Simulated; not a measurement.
## What AlAs (model cell, started as CsCl type) distorts into

Aim: this structure of AlAs (model cell, started as CsCl type) is to be tested for unstable modes, and one is followed downhill.

Program: an electronic-structure code. Level of theory: DFT PBE, scalar-relativistic, plane waves, PAW; PAW set soft_1. Results are calculated unless marked as measured.

The structure was built from a prototype and need not be the compound's stable phase.

**1. The structure**

The structure is cubic, space group Pm-3m (No. 221). Conventional cell: a = 3.289 Å, b = 3.289 Å, c = 3.289 Å, α = 90.00°, β = 90.00°, γ = 90.00°. Nearest to Al lie 8 As at 2.85 Å. Nearest to As lie 8 Al at 2.85 Å. Farther neighbours are not listed.

**2. Response at finite wavevector**

The cell comes from relaxations at this level that are not shown. Stability and thermal properties need the whole zone. Linear response on a 4×4×4 q mesh gives force constants as far as a supercell of that size would.

Contents of input.yaml:

```yaml
crystal:
  lattice:
    - [3.2886624373, 0.0, 0.0]
    - [0.0, 3.2886624373, 0.0]
    - [0.0, 0.0, 3.2886624373]
  atoms:
    - { symbol: Al, position: [0.0, 0.0, 0.0] }
    - { symbol: As, position: [0.5, 0.5, 0.5] }
kpoints:
  mp_grid: { grid: [12, 12, 12] }
hamiltonian:
  xc: pbe
  pseudopotentials: { kind: paw, paw: { folder: soft_1 } }
scf:
  occupations: { method: methfessel_paxton, width: 0.2 }
output:
  eigenvalues: true
phonons:
  method: dfpt
  qmesh: [4, 4, 4]
  temperatures: { t_max: 1000, t_step: 50 }
  qpath:
    path:
      - [[0.0, 0.0, 0.0], [0.0, 0.5, 0.0], [0.5, 0.5, 0.0], [0.0, 0.0, 0.0], [0.5, 0.5, 0.5], [0.0, 0.5, 0.0]]
      - [[0.5, 0.5, 0.5], [0.5, 0.5, 0.0]]
    npoints: 10
```

Command:

```bash
$ dft run input.yaml --threads 4 --pin off --max-ram 10240MiB --backend cpu --events-out ev --progress --plain --runs-dir out
```

Numbers of over 12 decimals in the logs are rounded to 6 here.

The program printed:

```text
Engine: dft, x86_64-unknown-linux-gnu
Pseudopotentials: kind: paw
Pseudopotential: Al, paw, valence charge 3, recommended cutoff 420 eV (normal), soft_1/Al.paw
Pseudopotential: As, paw, valence charge 15, recommended cutoff 420 eV (normal), soft_1/As.paw
Functional definition: PBE
  parameter kappa = 0.804
  parameter beta = 0.066725
  exchange = pbe_x(kappa = kappa, mu = beta*pi^2/3)
  correlation = pbe_c(beta = beta)
Crystal: 2 atoms, lattice volume = 35.568 Å³
Basis set: ecut = 420 eV, 739 PW (Γ), exchange–correlation on 48×48×48 points (8 copies of the dense FFT grid, shifted against one another)
Bands: 13, of which v1, the nominal top of the filled ones, is band 9 counted from 1 (8 counted from 0)
Symmetry: 48 space group operations
k-points: 84 of 1728
Non-local potential: Al, projectors of the file, l = 0: 2, l = 1: 2, l = 2: 1
Non-local potential: As, projectors of the file, l = 0: 2, l = 1: 2, l = 2: 3, l = 3: 1
PAW form: soft (Blöchl's): semilocal exchange-correlation on the pseudo side does not see the compensation charge
PAW one-centre angular grid: Al, 110 points (default); XC on 64 Gauss nodes
PAW one-centre angular grid: As, 590 points (default); XC on 64 Gauss nodes
Initial density: superposition of atomic densities (chi_scale 0.1, normalization cell, long waves kept (reshape's long-wave potential 0.00 eV rms))
Initial wavefunctions: pseudopotential atomic-orbital guess
Functional: x = pbe(κ = 0.804, μ = 0.219515), c = pbe(β = 0.066725)
SCF iter   1: F=—  HF=-5393.396591 eV  |F-HF|=—  |Δ(HF+E_count)|=         —  Δρ=1.84e-2  dr2=1.13e-1  ethr=3.10e-3  ⟨swp⟩=5.1  Hψ=12709  notcnv=0  defer=1
automatic band count: the SCF goes on with 17 bands, as 13 were too few: the levels above may hold too much charge
preconditioner: auto → none  [metal: Δε(μ)=0.062 eV  Ē_g=13.396 eV  σ=0.200 eV  W_gap=0.25  n_scr=6 (ndim 8)  ℏωp=17.6 eV  f_vac=0.000  D(μ)=1.23/eV (n_scr^D=6)  sad-step TF]
SCF iter   2: F=—  HF=-5393.386699 eV  |F-HF|=—  |Δ(HF+E_count)|=   9.89e-3  S|Δr|=    0.00e0  Δρ=1.22e-2  dr2=5.39e-2  ethr=6.26e-4  ⟨swp⟩=1.8  Hψ=2232  notcnv=0  defer=143
SCF iter   3: F=—  HF=-5393.367057 eV  |F-HF|=—  |Δ(HF+E_count)|=   1.96e-2  S|Δr|=    0.00e0  Δρ=1.49e-3  dr2=1.26e-3  ethr=2.99e-4  ⟨swp⟩=2.6  Hψ=1869  notcnv=0  defer=143
SCF iter   4: F=—  HF=-5393.366770 eV  |F-HF|=—  |Δ(HF+E_count)|=   2.87e-4  S|Δr|=    0.00e0  Δρ=5.26e-4  dr2=8.55e-5  ethr=7.01e-6  ⟨swp⟩=2.3  Hψ=1653  notcnv=0  defer=143
SCF iter   5: F=—  HF=-5393.366775 eV  |F-HF|=—  |Δ(HF+E_count)|=   4.78e-6  S|Δr|=    0.00e0  Δρ=1.06e-4  dr2=2.00e-6  ethr=4.75e-7  ⟨swp⟩=2.0  Hψ=1980  notcnv=0  defer=143
SCF iter   6: F=—  HF=-5393.366774 eV  |F-HF|=—  |Δ(HF+E_count)|=   1.23e-6  S|Δr|=    0.00e0  Δρ=3.47e-5  dr2=4.84e-7  ethr=1.11e-8  ⟨swp⟩=2.0  Hψ=1996  notcnv=0  defer=144
SCF iter   7: F=—  HF=-5393.366774 eV  |F-HF|=—  |Δ(HF+E_count)|=   1.03e-7  S|Δr|=    0.00e0  Δρ=4.25e-6  dr2=5.46e-9  ethr=2.69e-9  ⟨swp⟩=2.0  Hψ=1937  notcnv=0  defer=144
SCF iter   8: F=-5393.366774 eV  HF=-5393.366774 eV  |F-HF|=9.09e-13  |Δ(HF+E_count)|=  5.23e-10  S|Δr|=    0.00e0  Δρ=1.75e-7  dr2=6.16e-12  ethr=1.00e-12  ⟨swp⟩=8.5  Hψ=8086  notcnv=0
SCF 1 converged in 8 iterations: F = -5393.366774 eV  dr2 = 6.16e-12
  greatest PAW one-centre occupation: 0.999 electrons in one spin orbital (limit 2), on the As atom at site 1 (counted from 0), in its partial waves of l = 2
Initial density: read from a saved state, or passed on in memory by an earlier SCF of this step, an earlier step, the calling program or the single point that the run made first
iter 1 solved again at ethr=4.64e-8 eV; its pass at ethr=3.10e-3 eV (dr2=8.36e-6 eV) is discarded
SCF iter   1: F=—  HF=-5393.366774 eV  |F-HF|=—  |Δ(HF+E_count)|=         —  Δρ=2.95e-7  dr2=1.54e-11  ethr=4.64e-8  ⟨swp⟩=3.0  Hψ=8750  notcnv=0
eigensolver tolerance schedule: the retry pair's looser diagonalisation over-reported the residual by 541816.47 of it (diagonalisation noise at an unbounded share of the residual, at the tolerance the schedule requests for it); recorded, not acted on — ethr = c·dr2/N_el stays at c = 1.0e-1
preconditioner: auto → none  [metal: Δε(μ)=0.049 eV  Ē_g=9.709 eV  σ=0.200 eV  W_gap=0.20  n_scr=6 (ndim 8)  ℏωp=17.6 eV  f_vac=0.000  D(μ)=1.23/eV (n_scr^D=6)]
SCF iter   2: F=—  HF=-5393.366774 eV  |F-HF|=—  |Δ(HF+E_count)|=   8.62e-8  S|Δr|=    0.00e0  Δρ=2.16e-7  dr2=2.78e-11  ethr=1.00e-12  ⟨swp⟩=2.9  Hψ=2201  notcnv=0
SCF iter   3: F=-5393.366774 eV  HF=-5393.366774 eV  |F-HF|=1.82e-12  |Δ(HF+E_count)|=  7.28e-12  S|Δr|=    0.00e0  Δρ=1.13e-7  dr2=5.86e-12  ethr=1.00e-12  ⟨swp⟩=2.0  Hψ=3117  notcnv=0
SCF 2 converged in 3 iterations: F = -5393.366774 eV  dr2 = 5.86e-12
phonons: the bands overlap, so this run is a metal and interpolates without the dipole-dipole term. If the crystal is really an insulator or semiconductor, its LO-TO splitting is missing
NSCF: frozen V_eff on 84 k-points
NSCF: frozen V_eff on 196 k-points
DFPT response loops at q = (0, 0, 0) (fractional): preconditioner auto → Kerker (q_TF=auto, 2.436 Å⁻¹) (partly filled bands, converged f_vac=0.000); β = 1.00, the filter's whole step (`scf.mixing.beta` (0.50) is not read by the response loops under this deck's `scf.mixing.preconditioner`; to damp them name `kerker` or `kerker_dos`, under which they read `scf.mixing.beta`, and type it under 1.00, their step now; both keys bind the ground state too); Broyden in place of MSR1
NSCF: frozen V_eff on 1176 k-points
DFPT response loops at q = (0, 0, 0.25) (fractional): mixed as the last ones told, above
NSCF: frozen V_eff on 686 k-points
DFPT response loops at q = (0, 0, -0.5) (fractional): mixed as the last ones told, above
NSCF: frozen V_eff on 2016 k-points
DFPT response loops at q = (0, 0.25, 0.25) (fractional): mixed as the last ones told, above
NSCF: frozen V_eff on 1176 k-points
DFPT response loops at q = (0, 0.25, -0.5) (fractional): mixed as the last ones told, above
NSCF: frozen V_eff on 686 k-points
DFPT response loops at q = (0, -0.5, -0.5) (fractional): mixed as the last ones told, above
NSCF: frozen V_eff on 1872 k-points
DFPT response loops at q = (0.25, 0.25, 0.25) (fractional): mixed as the last ones told, above
NSCF: frozen V_eff on 2016 k-points
DFPT response loops at q = (0.25, 0.25, -0.5) (fractional): mixed as the last ones told, above
NSCF: frozen V_eff on 1176 k-points
DFPT response loops at q = (0.25, -0.5, -0.5) (fractional): mixed as the last ones told, above
NSCF: frozen V_eff on 392 k-points
DFPT response loops at q = (-0.5, -0.5, -0.5) (fractional): mixed as the last ones told, above
SCF converged after 8 iterations
Stability not checked: this state was not tested for a lower state beside it, because cold or Methfessel-Paxton smearing, or corrected tetrahedra, fill the levels in a way that the test cannot read (fill_not_monotonic; see scf.lower_state_search)
Free energy (F): -5393.366774 eV
Harris-Foulkes:  -5393.366774 eV  (|F-HF|=9.09e-13)
Internal energy: -5393.365349 eV  (E = F + TS)
E sigma→0 (E₀):  -5393.366418 eV
Entropy (-TS):   -0.001425 eV (-0.712 meV/atom)
Fermi energy:    10.069525 eV
--- Per-component energies (eV) ---
  E_band       = -220.822227
  E_kinetic    = 118.864232
  E_local      = -2115.953533  (includes V_loc(G=0)·N_el)
  E_nonlocal   = -383.100888
  E_hartree    = 1189.008195
  E_xc         = -107.921322
  E_vxc        = -102.751989  (∫ρ·V_xc dr)
  E_paw        = -2482.724525  (= ΣΔE_a)
  E_vpaw       = -115.896548  (= ΣTr[D̂ρ^β])
  E_aug_tail   = -0.000014  (compensation charges beyond the density's cutoff)
  E_ewald      = -1611.537493
  E_smearing   = -0.001425  (= −TS)
  E_closure    = -0.000000  (closes the sum)
  Σ components = -5393.366774   (vs F -5393.366774, Δ=0.00e0)
--- Band table (eV; the first three rows and the last of 84) ---
  k-point 0: bands = [... 5 lower, -3.7836, 9.2892, 9.2892, 9.2892, 9.4619, 13.4018, 13.4018, 20.5074, ... 4 higher]
  k-point 1: bands = [... 5 lower, -3.7009, 7.8698, 9.3663, 9.3663, 10.3325, 13.4948, 14.1909, 19.9259, ... 4 higher]
  k-point 2: bands = [... 5 lower, -3.4570, 6.2069, 9.5925, 9.5925, 10.8792, 13.7738, 15.9629, 18.7072, ... 4 higher]
  k-point 83: bands = [... 5 lower, 1.2469, 6.6055, 6.6055, 6.6055, 9.3300, 9.3300, 9.3300, 9.9330, ... 4 higher]
--- Phonons (Γ-DFPT): 2 representative perturbations + reference (Σ response iterations 6) ---
  ASR residual: 7.461e-5 → 0.000e0 eV/Å²; symmetrization residual: 2.512e-6 eV/Å²
  ASR residual per site (eV/Å²): 1.34e-5 7.46e-5
  Γ frequencies (cm⁻¹): 0.00 0.00 0.00 121.07 121.07 121.07
--- Phonons (arbitrary-q DFPT): 10 irreducible q on the 4×4×4 mesh ---
  q = [0.0000, 0.0000, 0.0000] (star 1, of the zone-centre solve; hermiticity 4.70e-6, symmetrization 4.77e-11): -0.00 -0.00 -0.00 121.07 121.07 121.07
  q = [0.0000, 0.0000, 0.2500] (star 6, 4 solved perturbations in 1848 linear systems a pass and spin channel, the states on 588 of 1728 k-point pairs; hermiticity 3.03e-6, symmetrization 6.13e-12): -24.73 -24.73 79.07 110.33 110.33 132.02
  q = [0.0000, 0.0000, -0.5000] (star 3, 4 solved perturbations in 1078 linear systems a pass and spin channel, the states on 343 of 1728 k-point pairs; hermiticity 6.45e-14, symmetrization 7.12e-12): -66.40 -66.40 101.96 118.13 118.13 159.42
  q = [0.0000, 0.2500, 0.2500] (star 12, 4 solved perturbations in 3108 linear systems a pass and spin channel, the states on 1008 of 1728 k-point pairs; hermiticity 2.74e-6, symmetrization 1.71e-12): -25.66 19.83 42.04 103.29 142.36 152.59
  q = [0.0000, 0.2500, -0.5000] (star 12, 6 solved perturbations on 588 of 1728 k-point pairs; hermiticity 6.69e-7, symmetrization 1.46e-13): -118.30 -52.89 77.04 86.30 142.74 163.82
  q = [0.0000, -0.5000, -0.5000] (star 3, 4 solved perturbations in 1078 linear systems a pass and spin channel, the states on 343 of 1728 k-point pairs; hermiticity 3.96e-7, symmetrization 2.11e-13): -159.40 38.59 64.59 64.59 158.69 158.69
  q = [0.2500, 0.2500, 0.2500] (star 8, 2 solved perturbations on 936 of 1728 k-point pairs; hermiticity 1.11e-6, symmetrization 2.38e-12): -118.98 31.90 31.90 129.58 129.58 144.96
  q = [0.2500, 0.2500, -0.5000] (star 12, 4 solved perturbations in 3108 linear systems a pass and spin channel, the states on 1008 of 1728 k-point pairs; hermiticity 2.32e-7, symmetrization 6.13e-13): -75.54 42.37 66.67 133.14 148.82 172.44
  q = [0.2500, -0.5000, -0.5000] (star 6, 4 solved perturbations in 1848 linear systems a pass and spin channel, the states on 588 of 1728 k-point pairs; hermiticity 7.07e-7, symmetrization 2.16e-12): -84.44 80.60 80.60 127.12 156.64 156.64
  q = [-0.5000, -0.5000, -0.5000] (star 1, 2 solved perturbations on 196 of 1728 k-point pairs; hermiticity 1.02e-13, symmetrization 2.96e-11): 121.84 121.84 121.84 186.81 186.81 186.81
  sum rule: each row above includes the acoustic sum rule's correction from the zone centre's row sums; it moved no ω² by more than (0.52 cm⁻¹)²
  mesh force constants: q→R imaginary residual 3.25e-18; ASR residual 7.461e-5 → 0.000e0 eV/Å²; symmetrization residual 1.332e-15 eV/Å²
  interpolated dispersion: 62 rows × 6 modes
  density of states and harmonic sums: on the 20×20×20 q-mesh, interpolated from the force constants of a 4×4×4 supercell (no non-analytic term)
  largest difference from the sums on the solved wave vectors: F 2.54e-3 eV, S 6.10e-6 and C_V 3.55e-6 eV/K
  zero-point energy: 0.031417 eV/cell   skipped modes (ω ≤ 0): 354, of them read as no rigid motion or as one in doubt: 351 (1.302e0 modes/cell left out, lowest -159.40 cm⁻¹)   left out of the sums: 2.17e-1 of the cell's modes: C_V's classical limit lies that fraction below 3 k_B per atom; for a crystal, a wire or a layer, F and S can be off by more, and a phonons.interpolated_qmesh denser along its periods is the remedy for the sampling
```

Elapsed: 2 min, on 4 threads of Intel Xeon Platinum 8488C (Sapphire Rapids), shared host; peak memory 1.5 GiB.

Reading the cycles: dr2 is the Hartree energy of the density residual (eV), the measure of convergence; HF is the Harris–Foulkes estimate of the energy, which meets the free energy F at convergence.

Numbers from this step:

| Property | Result |
| --- | --- |
| volume per atom | 17.78 Å³ |
| gap on the k-mesh | 0 eV |
| sum-rule residual before enforcement | 7.46e-5 eV/Å² |
| lowest frequency on the path | -159.4 cm⁻¹ |
| point group | m-3m |
| highest frequency on the path or at a solved wavevector | 186.8 cm⁻¹ |
| highest optical mode at the zone centre (no LO-TO term) | 121.1 cm⁻¹ |
| lowest optical zone-centre mode | 121.1 cm⁻¹ |
| lowest mode on the q mesh (acoustic modes at Γ apart) | -159.4 cm⁻¹ |

Frequencies (cm⁻¹) solved at each irreducible wavevector; negative means imaginary. Frequencies by wavevector, by row:

| q in reciprocal lattice units | star | mode 1 | mode 2 | mode 3 | mode 4 | mode 5 | mode 6 |
| --- | --- | --- | --- | --- | --- | --- | --- |
| 0 0 0 | 1 | 0 | 0 | 0 | 121.1 | 121.1 | 121.1 |
| 0 0 0.25 | 6 | -24.7 | -24.7 | 79.1 | 110.3 | 110.3 | 132 |
| 0 0 -0.5 | 3 | -66.4 | -66.4 | 102 | 118.1 | 118.1 | 159.4 |
| 0 0.25 0.25 | 12 | -25.7 | 19.8 | 42 | 103.3 | 142.4 | 152.6 |
| 0 0.25 -0.5 | 12 | -118.3 | -52.9 | 77 | 86.3 | 142.7 | 163.8 |
| 0 -0.5 -0.5 | 3 | -159.4 | 38.6 | 64.6 | 64.6 | 158.7 | 158.7 |
| 0.25 0.25 0.25 | 8 | -119 | 31.9 | 31.9 | 129.6 | 129.6 | 145 |
| 0.25 0.25 -0.5 | 12 | -75.5 | 42.4 | 66.7 | 133.1 | 148.8 | 172.4 |
| 0.25 -0.5 -0.5 | 6 | -84.4 | 80.6 | 80.6 | 127.1 | 156.6 | 156.6 |
| -0.5 -0.5 -0.5 | 1 | 121.8 | 121.8 | 121.8 | 186.8 | 186.8 | 186.8 |

Interpolated from a 4×4×4 q mesh. The phonon branches at the labelled points (cm⁻¹):

| point | branch 1 | branch 2 | branch 3 | branch 4 | branch 5 | branch 6 |
| --- | --- | --- | --- | --- | --- | --- |
| Γ | 0 | 0 | 0 | 121 | 121 | 121 |
| halfway | -25 | -25 | 79 | 110 | 110 | 132 |
| X | -66 | -66 | 102 | 118 | 118 | 159 |
| halfway | -118 | -53 | 77 | 86 | 143 | 164 |
| M | -159 | 39 | 65 | 65 | 159 | 159 |
| halfway | -26 | 20 | 42 | 103 | 142 | 153 |
| Γ | 0 | 0 | 0 | 121 | 121 | 121 |
| halfway | -119 | 32 | 32 | 130 | 130 | 145 |
| R | 122 | 122 | 122 | 187 | 187 | 187 |
| halfway | -76 | 42 | 67 | 133 | 149 | 172 |
| X | -66 | -66 | 102 | 118 | 118 | 159 |
| jump to R | 122 | 122 | 122 | 187 | 187 | 187 |
| halfway | -84 | 81 | 81 | 127 | 157 | 157 |
| M | -159 | 39 | 65 | 65 | 159 | 159 |

The phonon branches as a text plot (rows in cm⁻¹):

```
    180 |                                    *****   *    *
    165 |       *************               *    **** **** **
    151 |     **    *** ******          ****      ***       *****
    136 |   **    **         **      ****          ****
    122 |***   ***             *********      ***     *****  *
    107 |  ****** *          ***             *  **       * *
     93 |    **  ***       **               *    **     *   *
     79 |   *      **     *                *      **   *   * **
     64 |            *****                  *      ****       ***
     50 |  *          * ***** ***    **  **       *             *
     35 | *          * *  *  ***   **  **           *
     21 |*                   *****
      6 |***                     ***
     -8 |
    -22 |   *              ***                       *      *
    -37 |    *      *
    -51 |     *                                    *  *
    -66 |      *****                 **    *           ***
    -80 |                  **                       *  *     *
    -94 |         *                                  **
   -109 |          *      *            * **
   -123 |                               *
   -138 |           **   *                                    *
   -152 |             ***                                      **
         Γ      X      M          Γ            R        X|R     M
```

Symmetry leaves 10 wavevectors to solve. The lowest mode among them, the acoustic zeros apart, lies at q = (0, -0.5, -0.5) and is imaginary, 159.4i cm⁻¹, so the energy falls along it.

**3. The mode frozen in, largest atomic shift 0 Å**

The mode followed lies at q = (0.25, 0.25, 0.25) with frequency 119.0i cm⁻¹, one of the unstable modes though not the softest. At small amplitude the distorted cell has space group no. 166 by a symmetry search on the positions. The undistorted cell that holds it gives the zero of energy on the same k mesh.

System of this step: AlAs (model cell, started as CsCl type). Symmetry: Pm-3m, No. 221, cubic system. Conventional cell: a = 3.289 Å, b = 3.289 Å, c = 3.289 Å, α = 90.00°, β = 90.00°, γ = 90.00°. Al has 8 As at 2.85 Å nearest. As has 8 Al at 2.85 Å nearest. Farther neighbours are not listed.

Contents of input.yaml:

```yaml
crystal:
  lattice:
    - [-3.2886624373, 0.0, 3.2886624373]
    - [-3.2886624373, 3.2886624373, 0.0]
    - [-6.5773248746, -3.2886624373, -3.2886624373]
  atoms:
    - { symbol: Al, position: [0.75, 0.75, 0.75] }
    - { symbol: Al, position: [0.5, 0.5, 0.5] }
    - { symbol: Al, position: [0.25, 0.25, 0.25] }
    - { symbol: Al, position: [0.0, 0.0, 0.0] }
    - { symbol: As, position: [0.875, 0.875, 0.375] }
    - { symbol: As, position: [0.625, 0.625, 0.125] }
    - { symbol: As, position: [0.375, 0.375, 0.875] }
    - { symbol: As, position: [0.125, 0.125, 0.625] }
kpoints:
  mp_grid: { grid: [10, 10, 10] }
hamiltonian:
  xc: pbe
  pseudopotentials: { kind: paw, paw: { folder: soft_1 } }
scf:
  occupations: { method: methfessel_paxton, width: 0.2 }
output:
  forces: true
  stress: true
  eigenvalues: true
```

The program printed:

```text
[...]
Crystal: 8 atoms, lattice volume = 142.271 Å³
Basis set: ecut = 420 eV, 2815 PW (Γ), exchange–correlation on 64×64×108 points (8 copies of the dense FFT grid, shifted against one another)
Bands: 44, of which v1, the nominal top of the filled ones, is band 36 counted from 1 (35 counted from 0)
Symmetry: 48 space group operations
[...]
k-points: 116 of 1000
[...]
k-point 0: bands = [... 32 lower, 6.7460, 9.2882, 9.2886, 9.2886, 9.3305, 9.3307, 9.3307, 9.4620, ... 4 higher]
  k-point 1: bands = [... 32 lower, 6.9297, 8.7420, 9.1478, 9.2071, 9.2071, 9.3952, 9.3952, 10.0514, ... 4 higher]
  k-point 2: bands = [... 32 lower, 7.1523, 8.1631, 8.9895, 8.9895, 9.0236, 9.5822, 9.5822, 10.7596, ... 4 higher]
  k-point 115: bands = [... 32 lower, 9.3937, 9.3937, 9.5750, 9.5750, 10.8701, 10.8701, 11.6723, 11.6723, ... 4 higher]
[key lines of the parts left out:]
SCF converged after 8 iterations
Free energy (F): -21573.505144 eV
Fermi energy:    10.042967 eV
P = ⅓ Tr σ = 0.0048 GPa (0.048 kbar)
```

It took 7.8 s on 4 threads; peak memory 0.85 GiB.

This step gave:

| Quantity | Value |
| --- | --- |
| pressure | 0.004802 GPa |
| energy from the undistorted cell | 0 meV/atom |

The run ends at a pressure of 0.00 GPa.

[end of part 1 of 3]

[Logs are printed without paths, hosts, clocks, repeated set-up lines and the standing remarks that a program may print on its own settings, such as how far it seeks lower states.]

[Hosts, paths, dates, database ids (printed as entryN), source tags and the programs' standing remarks are cut or masked in the printed files.]
